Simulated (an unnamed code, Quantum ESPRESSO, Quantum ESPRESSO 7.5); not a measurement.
# Thickness dependence of 1T-HfTe2

Aim: screening, gap and ionisation potential of 1T-HfTe2 against the number of layers.

Main program and level: Quantum ESPRESSO 7.5; plane-wave DFT, PBEsol, GBRV ultrasoft pseudopotentials (geometry by the unnamed code with PAW datasets; geometry under PBE and PBE-D3(BJ)).

### Step 1. The structure

The cell holds 3 atoms: 2 Te and 1 Hf. Its edges and angles: a = 3.970 Å, b = 3.970 Å, c = 20.793 Å, α = 90.0°, β = 90.0°, γ = 120.0°. It derives from HfTe2. Vacuum lies along c.

### Step 2. Relaxation with the unnamed code, 1 layer

A relaxation in the unnamed code fixes the structure of this slab for the runs on it.

File input.yaml:

```yaml
crystal:
  lattice:
    - [3.97, 0.0, 0.0]
    - [-1.985, 3.438120853, 0.0]
    - [0.0, 0.0, 20.7931473299]
  atoms:
    - { symbol: Te, position: [0.6666666667, 0.3333333333, 0.4087885237] }
    - { symbol: Hf, position: [0.0, 0.0, 0.5] }
    - { symbol: Te, position: [0.3333333333, 0.6666666667, 0.5912114763] }
kpoints:
  mp_grid: { grid: [6, 6, 1] }
hamiltonian:
  xc: pbe
scf:
  occupations: { method: fermi_dirac, width: 0.05 }
  convergence: { dr2_threshold: 1.0e-08 }
efield:
  axis: 3
  dipole_correction: true
  ramp_position: 0.97
  ramp_width: 0.04
relax:
  f_tol: 0.01
  cell: { fix: [c, alpha, beta] }
output:
  write_potential: true
  write_density: true
  volumetric_format: npy
```

The run is started by

```console
> dft run input.yaml --threads 4 --pin off --max-ram 8192MiB --backend cpu --events-out ev --progress --plain --runs-dir out
```

Numbers of over 12 decimals in the logs are rounded to 6 here.

The program printed:

```text
Warning: relax.cell: scf.convergence.dr2_threshold = 1e-8 eV is looser than the 3e-10 eV advised for a relaxation that steers and ends on the stress (1e-10 eV for each atom of the cell: 3). What an SCF threshold leaves in a stress goes as its square root, and in the free energy as the threshold itself, and one threshold admits the most on a small cell: [figures from the program's tests cut] Set scf.convergence.dr2_threshold to 3e-10 eV or tighter. The threshold is an SCF's pass mark: one that does not reach it within its budget of iterations ends unconverged, or closes short of it on a stop that the run arms, and scf.convergence.dr2_threshold's page says what that costs each kind of run
Engine: dft, x86_64-unknown-linux-gnu
Pseudopotentials: kind: paw
Pseudopotential: Te, paw, valence charge 16, recommended cutoff 420 eV (normal), Te.paw
Pseudopotential: Hf, paw, valence charge 26, recommended cutoff 420 eV (normal), Hf.paw
Functional definition: PBE
  parameter kappa = 0.804
  parameter beta = 0.066725
  exchange = pbe_x(kappa = kappa, mu = beta*pi^2/3)
  correlation = pbe_c(beta = beta)
Crystal: 3 atoms, lattice volume = 283.813 Å³
Basis set: ecut = 420 eV, 5589 PW (Γ), exchange–correlation on 54×54×288 points (8 copies of the dense FFT grid, shifted against one another)
Bands: 35, of which v1, the nominal top of the filled ones, is band 29 counted from 1 (28 counted from 0)
Symmetry: 6 space group operations
k-points: 7 of 36 (time reversal used)
Non-local potential: Te, projectors of the file, l = 0: 2, l = 1: 2, l = 2: 2, l = 3: 2
Non-local potential: Hf, projectors of the file, l = 0: 3, l = 1: 2, l = 2: 2, l = 3: 3
PAW form: soft (Blöchl's): semilocal exchange-correlation on the pseudo side does not see the compensation charge
PAW one-centre angular grid: Te, 590 points (default); XC on 64 Gauss nodes
PAW one-centre angular grid: Hf, 590 points (default); XC on 64 Gauss nodes
Initial density: superposition of atomic densities (neutral atoms: chi_scale 0, normalization atom), corrected by the library's trained network
Initial wavefunctions: pseudopotential atomic-orbital guess
Functional: x = pbe(κ = 0.804, μ = 0.219515), c = pbe(β = 0.066725)
SCF iter   1: F=—  HF=-29683.597767 eV  |F-HF|=—  |Δ(HF+E_count)|=         —  Δρ=1.07e-3  dr2=1.77e-2  ethr=1.77e-3  p=-0.000 e·Å  D=-1.68e-5 V/Å  ΔV_dip=0.00 eV  dr2_dipole=3.05e-8  V_vac-E_F(+/−)=4.61/4.61 eV  ⟨swp⟩=9.0  Hψ=1077  notcnv=0
efield: sawtooth ramp at fractional position 0.9700 (set: `efield.ramp_position`, or a place that a band, a saddle search or an elastic batch's reference lends), width 0.0400; the density the first Hamiltonian is built on has a dipole p = -0.000 e·Å; the dipole correction subtracts the counter field D = -1.68e-5 V/Å, which shifts the + side's vacuum level by +0.00 eV against the − side's; the planar-averaged density in the ramp window peaks in size at 1.4e-6 e/Å³
preconditioner: auto → LDOS  [insulator: Δε(μ)=0.193 eV  Ē_g=11.190 eV  σ=0.050 eV  W_gap=0.58  n_scr=54 (ndim 8)  ℏωp=12.1 eV  f_vac=0.648  D(μ)=1.01/eV (n_scr^D=4)  ε∞_Penn≈2.2  β→1.0]
SCF iter   2: F=—  HF=-29683.603901 eV  |F-HF|=—  |Δ(HF+E_count)|=   6.13e-3  Δρ=1.52e-3  dr2=4.53e-2  ethr=3.06e-5  p=-0.000 e·Å  D=-6.49e-5 V/Å  ΔV_dip=0.00 eV  dr2_dipole=3.20e-7  V_vac-E_F(+/−)=4.91/4.91 eV  ⟨swp⟩=2.9  Hψ=570  notcnv=0  defer=6
SCF iter   3: F=—  HF=-29683.597016 eV  |F-HF|=—  |Δ(HF+E_count)|=   6.88e-3  Δρ=1.47e-4  dr2=7.18e-5  ethr=3.06e-5  p=0.000 e·Å  D=2.63e-6 V/Å  ΔV_dip=-0.00 eV  dr2_dipole=1.12e-10  V_vac-E_F(+/−)=4.76/4.76 eV  ⟨swp⟩=2.1  Hψ=417  notcnv=0  defer=6
SCF iter   4: F=—  HF=-29683.597005 eV  |F-HF|=—  |Δ(HF+E_count)|=   1.11e-5  Δρ=7.06e-5  dr2=1.93e-5  ethr=1.24e-7  p=-0.000 e·Å  D=-1.94e-6 V/Å  ΔV_dip=0.00 eV  dr2_dipole=3.04e-10  V_vac-E_F(+/−)=4.75/4.75 eV  ⟨swp⟩=2.7  Hψ=440  notcnv=0  defer=6
SCF iter   5: F=—  HF=-29683.596994 eV  |F-HF|=—  |Δ(HF+E_count)|=   1.13e-5  Δρ=3.01e-5  dr2=1.78e-6  ethr=3.32e-8  p=-0.000 e·Å  D=-1.49e-6 V/Å  ΔV_dip=0.00 eV  dr2_dipole=9.95e-12  V_vac-E_F(+/−)=4.75/4.75 eV  ⟨swp⟩=2.0  Hψ=434  notcnv=0  defer=6
SCF iter   6: F=—  HF=-29683.597061 eV  |F-HF|=—  |Δ(HF+E_count)|=   6.77e-5  Δρ=6.99e-6  dr2=1.94e-7  ethr=3.06e-9  p=-0.000 e·Å  D=-1.34e-6 V/Å  ΔV_dip=0.00 eV  dr2_dipole=1.77e-12  V_vac-E_F(+/−)=4.75/4.75 eV  ⟨swp⟩=2.0  Hψ=441  notcnv=0  defer=6
SCF iter   7: F=—  HF=-29683.597061 eV  |F-HF|=—  |Δ(HF+E_count)|=   6.90e-8  Δρ=2.29e-6  dr2=3.18e-8  ethr=3.35e-10  p=-0.000 e·Å  D=-1.17e-6 V/Å  ΔV_dip=0.00 eV  dr2_dipole=5.68e-13  V_vac-E_F(+/−)=4.75/4.75 eV  ⟨swp⟩=2.0  Hψ=342  notcnv=0  defer=6
SCF iter   8: F=-29683.597061 eV  HF=-29683.597061 eV  |F-HF|=4.31e-9  |Δ(HF+E_count)|=   2.14e-8  Δρ=6.44e-7  dr2=8.95e-10  ethr=1.72e-11  p=-0.000 e·Å  D=-9.26e-7 V/Å  ΔV_dip=0.00 eV  dr2_dipole=7.93e-13  V_vac-E_F(+/−)=4.75/4.75 eV  ⟨swp⟩=9.0  Hψ=1476  notcnv=0
SCF 1 converged in 8 iterations: F = -29683.597061 eV  dr2 = 8.95e-10
  greatest PAW one-centre occupation: 0.998 electrons in one spin orbital (limit 2), on the Hf atom at site 1 (counted from 0), in its partial waves of l = 3
relax step   1: F+E_penalty+E_count = -29683.59706145 eV  Δ(F+E_penalty+E_count) = +0.000e0 eV  max|allowed force component| = 1.010e0 eV/Å  Δτ_max = 0.0000 Å  P = -1.290 GPa  Ω = 283.813 Å³  fix = [c, alpha, beta]  reactions: c -2.163 GPa  (8 SCF iters, accepted)
Crystal: 3 atoms, lattice volume = 283.509 Å³
Initial density: handed on by an earlier stage of this run
Initial wavefunctions: those handed on with the density
iter 1 solved again at ethr=4.04e-4 eV; its pass at ethr=3.10e-3 eV (dr2=2.34e-1 eV) is discarded
SCF iter   1: F=—  HF=-29683.708657 eV  |F-HF|=—  |Δ(HF+E_count)|=         —  Δρ=5.37e-3  dr2=2.38e-1  ethr=4.04e-4  p=-0.000 e·Å  D=-5.05e-7 V/Å  ΔV_dip=0.00 eV  dr2_dipole=1.66e-12  V_vac-E_F(+/−)=4.84/4.84 eV  ⟨swp⟩=1.7  Hψ=1111  notcnv=0
efield: sawtooth ramp at fractional position 0.9700 (set: `efield.ramp_position`, or a place that a band, a saddle search or an elastic batch's reference lends), width 0.0400; the density the first Hamiltonian is built on has a dipole p = -0.000 e·Å; the dipole correction subtracts the counter field D = -5.05e-7 V/Å, which shifts the + side's vacuum level by +0.00 eV against the − side's; the planar-averaged density in the ramp window peaks in size at 1.9e-6 e/Å³
[...]
SCF iter   3: F=—  HF=-29683.720911 eV  |F-HF|=—  |Δ(HF+E_count)|=   5.21e-3  Δρ=3.39e-4  dr2=9.07e-4  ethr=6.30e-5  p=-0.000 e·Å  D=-2.71e-6 V/Å  ΔV_dip=0.00 eV  dr2_dipole=7.69e-10  V_vac-E_F(+/−)=4.73/4.73 eV  ⟨swp⟩=2.6  Hψ=340  notcnv=0
SCF iter   4: F=—  HF=-29683.720798 eV  |F-HF|=—  |Δ(HF+E_count)|=   1.13e-4  Δρ=1.31e-4  dr2=3.16e-5  ethr=1.56e-6  p=0.000 e·Å  D=1.20e-6 V/Å  ΔV_dip=-0.00 eV  dr2_dipole=8.77e-12  V_vac-E_F(+/−)=4.74/4.74 eV  ⟨swp⟩=3.0  Hψ=499  notcnv=0
SCF iter   5: F=—  HF=-29683.720770 eV  |F-HF|=—  |Δ(HF+E_count)|=   2.77e-5  Δρ=4.88e-5  dr2=6.02e-6  ethr=5.45e-8  p=0.000 e·Å  D=1.53e-6 V/Å  ΔV_dip=-0.00 eV  dr2_dipole=6.05e-15  V_vac-E_F(+/−)=4.73/4.73 eV  ⟨swp⟩=2.0  Hψ=444  notcnv=0
SCF iter   6: F=—  HF=-29683.720853 eV  |F-HF|=—  |Δ(HF+E_count)|=   8.26e-5  Δρ=2.07e-5  dr2=8.03e-7  ethr=1.04e-8  p=0.000 e·Å  D=1.71e-6 V/Å  ΔV_dip=-0.00 eV  dr2_dipole=6.02e-13  V_vac-E_F(+/−)=4.73/4.73 eV  ⟨swp⟩=2.0  Hψ=446  notcnv=0
SCF iter   7: F=—  HF=-29683.720854 eV  |F-HF|=—  |Δ(HF+E_count)|=   1.18e-6  Δρ=4.82e-6  dr2=7.41e-8  ethr=1.38e-9  p=0.000 e·Å  D=1.88e-6 V/Å  ΔV_dip=-0.00 eV  dr2_dipole=7.49e-15  V_vac-E_F(+/−)=4.74/4.74 eV  ⟨swp⟩=2.1  Hψ=420  notcnv=0
SCF iter   8: F=-29683.720854 eV  HF=-29683.720854 eV  |F-HF|=9.87e-9  |Δ(HF+E_count)|=   3.22e-8  Δρ=1.29e-6  dr2=3.81e-9  ethr=1.72e-11  p=0.000 e·Å  D=1.88e-6 V/Å  ΔV_dip=-0.00 eV  dr2_dipole=4.31e-16  V_vac-E_F(+/−)=4.74/4.74 eV  ⟨swp⟩=9.4  Hψ=1591  notcnv=0
SCF 3 converged in 8 iterations: F = -29683.720854 eV  dr2 = 3.81e-9
relax step   3: F+E_penalty+E_count = -29683.72085394 eV  Δ(F+E_penalty+E_count) = -5.319e-2 eV  max|allowed force component| = 4.884e-2 eV/Å  Δτ_max = 0.0786 Å  P = -0.095 GPa  Ω = 284.463 Å³  energy of the carried Pulay correction = -3.630e-5 eV  fix = [c, alpha, beta]  reactions: c -0.098 GPa  (8 SCF iters, accepted)
[...]
relax step   4: F+E_penalty+E_count = -29683.72127407 eV  Δ(F+E_penalty+E_count) = -4.201e-4 eV  max|allowed force component| = 2.744e-3 eV/Å  Δτ_max = 0.0033 Å  P = -0.013 GPa  Ω = 283.845 Å³  energy of the carried Pulay correction = -1.795e-6 eV  fix = [c, alpha, beta]  reactions: c -0.006 GPa  (6 SCF iters, accepted)
Initial wavefunctions: pseudopotential atomic-orbital guess (no wavefunctions were taken with the density)
iter 1 solved again at ethr=7.32e-7 eV; its pass at ethr=3.10e-3 eV (dr2=4.25e-4 eV) is discarded
SCF iter   1: F=—  HF=-29683.721196 eV  |F-HF|=—  |Δ(HF+E_count)|=         —  Δρ=2.28e-6  dr2=9.94e-9  ethr=7.32e-7  p=0.000 e·Å  D=1.81e-6 V/Å  ΔV_dip=-0.00 eV  dr2_dipole=4.05e-11  V_vac-E_F(+/−)=4.73/4.73 eV  ⟨swp⟩=4.0  Hψ=1666  notcnv=0
efield: sawtooth ramp at fractional position 0.9700 (set: `efield.ramp_position`, or a place that a band, a saddle search or an elastic batch's reference lends), width 0.0400; the density the first Hamiltonian is built on has a dipole p = 0.000 e·Å; the dipole correction subtracts the counter field D = 1.81e-6 V/Å, which shifts the + side's vacuum level by -0.00 eV against the − side's; the planar-averaged density in the ramp window peaks in size at 4.7e-6 e/Å³
eigensolver tolerance schedule: the retry pair's looser diagonalisation over-reported the residual by 42716.18 of it (diagonalisation noise at an unbounded share of the residual, at the tolerance the schedule requests for it); recorded, not acted on — ethr = c·dr2/N_el stays at c = 1.0e-1
preconditioner: auto → LDOS  [insulator: Δε(μ)=0.157 eV  Ē_g=11.343 eV  σ=0.050 eV  W_gap=0.51  n_scr=54 (ndim 8)  ℏωp=12.1 eV  f_vac=0.659  D(μ)=1.15/eV (n_scr^D=4)  ε∞_Penn≈2.1  β→1.0]
SCF iter   2: F=—  HF=-29683.721274 eV  |F-HF|=—  |Δ(HF+E_count)|=   7.77e-5  Δρ=1.81e-6  dr2=2.28e-8  ethr=1.71e-11  p=0.000 e·Å  D=2.64e-6 V/Å  ΔV_dip=-0.00 eV  dr2_dipole=1.68e-10  V_vac-E_F(+/−)=4.73/4.73 eV  ⟨swp⟩=15.4  Hψ=2352  notcnv=0
SCF iter   3: F=-29683.721274 eV  HF=-29683.721274 eV  |F-HF|=1.34e-9  |Δ(HF+E_count)|=   3.61e-9  Δρ=9.17e-7  dr2=1.08e-9  ethr=1.71e-11  p=0.000 e·Å  D=1.75e-6 V/Å  ΔV_dip=-0.00 eV  dr2_dipole=6.25e-13  V_vac-E_F(+/−)=4.73/4.73 eV  ⟨swp⟩=6.9  Hψ=1564  notcnv=0
SCF 5 converged in 3 iterations: F = -29683.721274 eV  dr2 = 1.08e-9
relax step   5: F+E_penalty+E_count = -29683.72127407 eV  Δ(F+E_penalty+E_count) = -3.201e-10 eV  max|allowed force component| = 2.742e-3 eV/Å  Δτ_max = 0.0000 Å  P = -0.013 GPa  Ω = 283.845 Å³  fix = [c, alpha, beta]  reactions: c -0.006 GPa  stress off target by 1.64e-2 GPa on what of the cell is left free  SCF on the basis re-selected at this cell (its energy is not comparable with the rows above)  (3 SCF iters)
basis re-selected at this cell: Δ(F+E_penalty+E_count) = -3.201e-10 eV, ΔP = +0.000 GPa vs the last step (what re-selecting the basis moved, of the pressure what is left beyond the Pulay correction that the steps carried, after the strain that the cell walked since its last selection, with what the two solves' SCF thresholds leave and, on support functions, any second-order correction that the steps lacked; it is no  [...]
SCF converged after 3 iterations
Free energy (F): -29683.721274 eV
Harris-Foulkes:  -29683.721274 eV  (|F-HF|=1.34e-9)
Internal energy: -29683.712071 eV  (E = F + TS)
E sigma→0 (E₀):  -29683.716672 eV
Entropy (-TS):   -0.009203 eV (-3.068 meV/atom)
Fermi energy:    0.376670 eV
Dipole field:    D = 0.000001 V/Å  (p = 0.000001 e·Å, saw-weighted, corrected)
Work function:   Φ+ = 4.7345 eV   Φ− = 4.7345 eV
Levels:          The Fermi level and band energies are counted from a zero that moves with the ramp; work functions are not
--- Per-component energies (eV) ---
  E_band       = -1275.965062
  E_kinetic    = 780.543841
  E_local      = -53757.328553  (includes V_loc(G=0)·N_el)
  E_nonlocal   = -1864.579859
  E_hartree    = 26686.325170
  E_xc         = -547.178943
  E_vxc        = -472.567249  (∫ρ·V_xc dr)
  E_paw        = -16251.471105  (= ΣΔE_a)
  E_vpaw       = 665.319263  (= ΣTr[D̂ρ^β])
  E_aug_tail   = -0.000398  (compensation charges beyond the density's cutoff)
  E_efield     = 0.000000  (sawtooth field / dipole correction)
  E_vefield    = -0.000010  (∫n·V_field dr)
  E_ewald      = 15269.977776
  E_smearing   = -0.009203  (= −TS)
  E_closure    = -0.000000  (closes the sum)
  Σ components = -29683.721274   (vs F -29683.721274, Δ=0.00e0)
--- Forces (eV/Å), atoms counted from 1 ---
  atom   1  Te     0.00000000     0.00000000     0.00274182
  atom   2  Hf    -0.00000000     0.00000000    -0.00000074
  atom   3  Te     0.00000000    -0.00000000    -0.00274051
  max |Σ_I F_I| component: 5.71e-7 eV/Å
--- Stress (GPa, compression-positive) ---
       -0.016361       0.000000       0.000000
        0.000000      -0.016361       0.000000
        0.000000       0.000000      -0.005510
  P = ⅓ Tr σ = -0.0127 GPa (-0.127 kbar)
--- Band table (eV; the first three rows and the last of 7) ---
  k-point 0: bands = [... 25 lower, -1.6679, -1.0645, 0.6933, 0.6933, 1.2895, 1.2895, 1.3504, 4.1270, ... 2 higher]
  k-point 1: bands = [... 25 lower, -1.6062, -1.2444, -0.6524, -0.1461, 1.0521, 2.1105, 2.1132, 3.5371, ... 2 higher]
  k-point 2: bands = [... 25 lower, -2.5653, -1.6800, -1.1094, -0.6437, 0.5217, 2.5982, 2.6988, 4.1188, ... 2 higher]
  k-point 6: bands = [... 25 lower, -3.2463, -2.1504, -1.8197, -1.8197, 1.9056, 2.4207, 2.4207, 4.1491, ... 2 higher]
--- Relaxed structure (4 steps of the walk, 4 accepted, 1 SCFs on fresh bases) ---
  F+E_penalty+E_count = -29683.72127407 eV   max|allowed force component| = 2.742e-3 eV/Å   (the final SCF, on the basis selected at the relaxed cell)
  cell:  # Å, volume = 283.8449 Å³
    - [3.970225, 0.0, 0]
    - [-1.985112, 3.438316, 0]
    - [0, 0, 20.7931473299]
  atoms:
    - { symbol: Te, position: [0.666667, 0.333333, 0.414546] }
    - { symbol: Hf, position: [0, 0, 0.500000] }
    - { symbol: Te, position: [0.333333, 0.666667, 0.585454] }
```

The job ended after 7.3 s (4 threads of AMD EPYC 7R32 (Zen 2), shared host; peak memory 0.67 GiB).

Step by step:

| step | energy less that of the first step (eV) | largest force component (eV/Å) | pressure (GPa) | volume (Å³) |
| --- | --- | --- | --- | --- |
| 1 | 0.0000 | 1.0098 | -1.29 | 283.81 |
| 2 | -0.0706 | 0.7160 | 0.94 | 283.51 |
| 3 | -0.1238 | 0.0488 | -0.10 | 284.46 |
| 4 | -0.1242 | 0.0027 | -0.01 | 283.84 |
| 5* | -0.1242 | 0.0027 | -0.01 | 283.84 |

Relaxation steps marked * repeat the geometry before them on a plane-wave basis chosen anew for their cell, so energy and pressure can jump there.

Forces are held to the 6 operations that the run works with; a distortion that breaks them can't arise in this run.

| cell as run | before | after | change |
| --- | --- | --- | --- |
| a (Å) | 3.970 | 3.970 | +0.0 % |
| b (Å) | 3.970 | 3.970 | +0.0 % |

The atoms that moved most (Å, along periodic axes as changes of fractional coordinates times the final cell, across vacuum about the mean position):

| atom | dx | dy | dz | length |
| --- | --- | --- | --- | --- |
| Te1 | 0.000 | 0.000 | 0.120 | 0.120 |
| Te3 | 0.000 | 0.000 | -0.120 | 0.120 |

Final coordinates:

```xyz
3
Lattice="3.9702 0.0000 0.0000 -1.9851 3.4383 0.0000 0.0000 0.0000 20.7931" Properties=species:S:1:pos:R:3
Te    1.9851    1.1461    8.6197
Hf    0.0000    0.0000   10.3966
Te    0.0000    2.2922   12.1734
```

Read from the output:

```
free energy                     : -29683.7213 eV
energy at zero smearing         : -29683.7167 eV
smearing term TS                : 0.009203 eV
Fermi energy                    : 0.3767 eV
symmetry operations             : 6
work function of the upper face : 4.734 eV
work function of the lower face : 4.734 eV
dipole along the normal         : 1.34e-6 e·Å
```

[end of part 1 of 8]

[Logs are printed without paths, hosts, clocks, repeated set-up lines and the standing remarks that a program may print on its own settings, such as how far it seeks lower states.]

[Hosts, paths, dates, database ids (printed as entryN), source tags and the programs' standing remarks are cut or masked in the printed files.]

[Maps of the electrostatic potential energy from the unnamed code leave out the sawtooth potential of an applied field or a dipole correction, so their vacuum need not be flat; planar profiles and work functions include it.]
